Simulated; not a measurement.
# 3-layer puckered SnS (AB) in a perpendicular field, part 3 of 3

Wanted: the out-of-plane response of the 3-layer puckered SnS (AB). A positive field points along +c.

Plane-wave DFT, PBE-D3(BJ), built-in PAW.

So far. Step 9 (Single point, field -0.2 V/Å): The dipole is -0.297 e·Å, and the gap 0.926 eV. Step 10 (Atoms held, field 0.3 V/Å): The dipole is 0.446 e·Å, and the gap 0.894 eV.

## 11. Atoms held, field -0.3 V/Å

File input.yaml:

```yaml
crystal:
  lattice:
    - [4.1681087846, 0.0, 0.0]
    - [0.0, 4.0374771278, 0.0]
    - [0.0, 0.0, 32.1875578028]
  atoms:
    - { symbol: Sn, position: [0.0265838072, 0.0, 0.2796111484] }
    - { symbol: S, position: [0.4667252274, 0.5, 0.2894278245] }
    - { symbol: S, position: [0.9673877163, 0.0, 0.3598425538] }
    - { symbol: Sn, position: [0.5333044779, 0.5, 0.3697845106] }
    - { symbol: Sn, position: [0.0371692978, 0.5, 0.4548075896] }
    - { symbol: S, position: [0.4688294734, 0.0, 0.4645386195] }
    - { symbol: S, position: [0.9688294734, 0.5, 0.5354613805] }
    - { symbol: Sn, position: [0.5371692978, 0.0, 0.5451924104] }
    - { symbol: Sn, position: [0.0333044779, 0.0, 0.6302154894] }
    - { symbol: S, position: [0.4673877163, 0.5, 0.6401574462] }
    - { symbol: S, position: [0.9667252274, 0.0, 0.7105721755] }
    - { symbol: Sn, position: [0.5265838072, 0.5, 0.7203888516] }
kpoints:
  mp_grid: { grid: [10, 12, 1] }
  band_path:
    path:
      - [0, 0, 0]
      - [0.5, 0, 0]
      - [0.5, 0.5, 0]
      - [0, 0, 0]
      - [0, 0.5, 0]
      - [0.5, 0.5, 0]
    npoints: 16
hamiltonian:
  xc: pbe
  dispersion: d3bj
scf:
  occupations: { method: fermi_dirac, width: 0.02585 }
  convergence: { dr2_threshold: 1.0e-10 }
efield:
  axis: 3
  dipole_correction: true
  ramp_position: 0.9695
  ramp_width: 0.061
  amplitude: -0.3
output:
  write_potential: true
  write_density: true
  volumetric_format: npy
```

The run is started by

```sh
dft run input.yaml --threads 4 --pin off --max-ram 8192MiB --backend cpu --events-out ev --progress --plain --runs-dir out
```

Numbers of over 12 decimals in the logs are rounded to 6 here.

The log of the run:

```text
[...]
Crystal: 12 atoms, lattice volume = 541.673 Å³
Basis set: ecut = 420 eV, 10575 PW (Γ)
Bands: 72, of which v1, the nominal top of the filled ones, is band 60 counted from 1 (59 counted from 0)
Symmetry: 2 space group operations
k-points: 42 of 120 (time reversal used)
[...]
k-point 0: bands = [... 56 lower, 0.4967, 1.7926, 1.8576, 2.0849, 3.2860, 4.2922, 5.2889, 5.4052, ... 8 higher]
  k-point 1: bands = [... 56 lower, 0.7408, 1.7831, 1.8097, 2.0482, 3.3430, 4.3320, 5.3069, 5.4702, ... 8 higher]
  k-point 2: bands = [... 56 lower, 1.1443, 1.6404, 1.7432, 1.9442, 3.5251, 4.4429, 4.9926, 5.2028, ... 8 higher]
  k-point 41: bands = [... 56 lower, 0.5181, 0.5363, 0.6530, 0.7140, 5.1167, 5.1715, 5.2329, 5.3704, ... 8 higher]
[key lines of the parts left out:]
SCF converged after 16 iterations
Free energy (F): -41566.493834 eV
Fermi energy:    2.821646 eV
Dipole field:    D = -0.148888 V/Å  (p = -0.445691 e·Å, saw-weighted, corrected)
```

Run time: 90 s. Hardware: 4 threads of AMD EPYC 7R43, shared host; peak memory 2.2 GiB; 6 min of CPU time.

The dipole is -0.446 e·Å, and the gap 0.894 eV.

## 12. Single point, field 0.4 V/Å

Edit input.yaml of step 11 so:

```diff
@@ -38,5 +38,5 @@
   dipole_correction: true
-  ramp_position: 0.9695
-  ramp_width: 0.061
-  amplitude: -0.3
+  ramp_position: 0.9407
+  ramp_width: 0.1187
+  amplitude: 0.4
 output:
```

The log of the run:

```text
[...]
Crystal: 12 atoms, lattice volume = 541.673 Å³
Basis set: ecut = 420 eV, 10575 PW (Γ)
Bands: 72, of which v1, the nominal top of the filled ones, is band 60 counted from 1 (59 counted from 0)
Symmetry: 2 space group operations
k-points: 42 of 120 (time reversal used)
[...]
k-point 0: bands = [... 56 lower, 0.5274, 1.7690, 1.8336, 2.1214, 3.2628, 4.2659, 5.0934, 5.3822, ... 8 higher]
  k-point 1: bands = [... 56 lower, 0.7640, 1.7519, 1.7933, 2.0848, 3.3203, 4.3070, 5.1302, 5.4506, ... 8 higher]
  k-point 2: bands = [... 56 lower, 1.1696, 1.6130, 1.7253, 1.9795, 3.5030, 4.4233, 4.9480, 5.1881, ... 8 higher]
  k-point 41: bands = [... 56 lower, 0.5118, 0.5360, 0.6833, 0.7446, 5.1028, 5.1757, 5.2009, 5.3627, ... 8 higher]
[key lines of the parts left out:]
SCF converged after 16 iterations
Free energy (F): -41566.545839 eV
Fermi energy:    2.819629 eV
Dipole field:    D = 0.198581 V/Å  (p = 0.594447 e·Å, saw-weighted, corrected)
```

It took 91 s on 4 threads; peak memory 2.2 GiB.

The dipole is 0.594 e·Å, and the gap 0.852 eV.

## 13. Atoms held, field -0.4 V/Å

Edit input.yaml of step 12 so:

```diff
@@ -40,3 +40,3 @@
   ramp_width: 0.1187
-  amplitude: 0.4
+  amplitude: -0.4
 output:
```

The log of the run:

```text
[...]
Crystal: 12 atoms, lattice volume = 541.673 Å³
Basis set: ecut = 420 eV, 10575 PW (Γ)
Bands: 72, of which v1, the nominal top of the filled ones, is band 60 counted from 1 (59 counted from 0)
Symmetry: 2 space group operations
k-points: 42 of 120 (time reversal used)
[...]
k-point 0: bands = [... 56 lower, 0.5280, 1.7697, 1.8342, 2.1221, 3.2634, 4.2666, 5.0937, 5.3828, ... 8 higher]
  k-point 1: bands = [... 56 lower, 0.7647, 1.7526, 1.7940, 2.0855, 3.3209, 4.3077, 5.1305, 5.4513, ... 8 higher]
  k-point 2: bands = [... 56 lower, 1.1702, 1.6137, 1.7259, 1.9801, 3.5037, 4.4239, 4.9486, 5.1887, ... 8 higher]
  k-point 41: bands = [... 56 lower, 0.5124, 0.5367, 0.6839, 0.7452, 5.1034, 5.1764, 5.2016, 5.3634, ... 8 higher]
[key lines of the parts left out:]
SCF converged after 16 iterations
Free energy (F): -41566.545839 eV
Fermi energy:    2.820282 eV
Dipole field:    D = -0.198582 V/Å  (p = -0.594449 e·Å, saw-weighted, corrected)
```

Wall time 91 s (4 threads); peak memory 2.2 GiB; 6 min of CPU time.

The dipole is -0.594 e·Å, and the gap 0.852 eV.

## 14. Response, atoms held

This step: plane-wave DFT, PBE-D3(BJ), built-in PAW; response to a field along the normal, atoms held.

The dipoles give the slope, and the difference of two potentials shows where the field is screened.

Numbers from this step:

- equivalent conductor thickness p/(ε₀AE): 15.97 Å
- distance between the outer atoms: 14.19 Å

The dipole of the cell by applied field:

```tsv
applied field (V/Å)	dipole of the cell (e·Å)
-0.400	-0.594
-0.300	-0.446
-0.200	-0.297
-0.100	-0.149
-0.050	-0.0743
0.000	-1.2e-6
0.050	0.0743
0.100	0.149
0.200	0.297
0.300	0.446
0.400	0.594
```

Local field over the applied field, running mean. From the potentials at -0.05 and 0.05 V/Å; running mean over 2.8 Å. Local field over applied field against z:

```tsv
z (Å)	local field over applied field
4.5	0.997
5.0	0.990
5.5	0.974
6.0	0.936
6.5	0.855
7.0	0.719
7.5	0.550
8.0	0.386
8.5	0.245
9.0	0.130
9.5	0.0657
10.0	0.0571
10.5	0.0601
11.0	0.0523
11.5	0.0548
12.0	0.0771
12.5	0.0895
13.0	0.0840
13.5	0.0843
14.0	0.0891
14.5	0.0775
15.0	0.0562
15.5	0.0517
16.0	0.0577
16.5	0.0543
17.0	0.0517
17.5	0.0690
18.0	0.0873
18.5	0.0865
19.0	0.0828
19.5	0.0882
20.0	0.0845
20.5	0.0621
21.0	0.0503
21.5	0.0580
22.0	0.0594
22.5	0.0573
23.0	0.0988
23.5	0.198
24.0	0.330
24.5	0.487
25.0	0.658
25.5	0.810
26.0	0.911
26.5	0.964
27.0	0.986
27.5	0.995
28.0	0.998
```

The induced electron density oscillates, so the rows of the table below give means over windows of 1.79 Å about each position, cut where the curve ends. Its maxima inside the range that stand out by 2 % of the span (Å: e/Å³ per V/Å): 7.9: 0.00374, 10.0: 6.0e-4, 11.6: 0.00107, 13.9: 0.00128, 15.6: 3.9e-4, 17.3: 8.8e-4, 19.5: 0.00130, 21.3: 5.8e-4, 22.9: 1.0e-3. Its minima: 9.2: -1.0e-3, 10.9: -5.7e-4, 12.7: -0.00130, 14.9: -8.8e-4, 16.5: -3.9e-4, 18.3: -0.00128, 20.6: -0.00107, 22.2: -6.0e-4, 24.3: -0.00374.

Electrons, planar mean, per unit field. Table of induced electron density by z; means over each step:

```tsv
z (Å)	induced electron density (e/Å³ per V/Å)
4.92	5.1e-5
6.71	0.00126
8.50	0.00158
10.29	-8.4e-5
12.08	-2.2e-4
13.87	4.6e-4
15.66	-1.9e-4
17.45	-8.8e-5
19.24	3.2e-4
21.03	-1.6e-4
22.82	-7.5e-5
24.61	-0.00258
26.40	-2.8e-4
```

The smaller of the gaps on the path and on the k-mesh, counted as 0 under 0.03 eV. Table of gap by applied field:

```tsv
applied field (V/Å)	gap (eV)
-0.400	0.852
-0.300	0.894
-0.200	0.926
-0.100	0.946
-0.050	0.951
0.000	0.953
0.050	0.951
0.100	0.946
0.200	0.926
0.300	0.894
0.400	0.852
```

By hand: between -0.05 and 0.05 V/Å the dipole changes by 0.1485 e·Å, a slope of 1.485 e·Å²/V. A perfect conductor of thickness t has p = ε₀AEt, so t = 180.95 × 1.485 / 16.829 = 15.97 Å (e/ε₀ = 180.95 V·Å, A in Å²).

The induced dipole is that of a conductor 15.97 Å thick.

## 15. What came out

```json
{
  "gap without field": "0.953 eV",
  "ionisation energy, upper face": "4.39 eV",
  "electron affinity, upper face": "3.43 eV",
  "equivalent conductor thickness, atoms held": "16.0 Å"
}
```

**Reading.** The induced dipole equals that of a perfect conductor 15.97 Å thick, while the outer atoms lie 14.19 Å apart; an out-of-plane ε follows only once a thickness t is chosen, by 1 − 1/ε = 15.97 Å / t. The gap goes from 0.95 eV to 0.85 eV at -0.4 V/Å. With the field reversed the gap is 0.85 eV at 0.4 V/Å. Semilocal functionals give gaps that are too small, and excitons are not included. Spin-orbit coupling is left out, which matters for the bands of elements this heavy.

[Logs are printed without paths, hosts, clocks, repeated set-up lines and the standing remarks that a program may print on its own settings, such as how far it seeks lower states.]

[Hosts, paths, dates, database ids (printed as entryN), source tags and the programs' standing remarks are cut or masked in the printed files.]

[Maps of the electrostatic potential energy from the program leave out the sawtooth potential of an applied field or a dipole correction, so their vacuum need not be flat; planar profiles and work functions include it.]
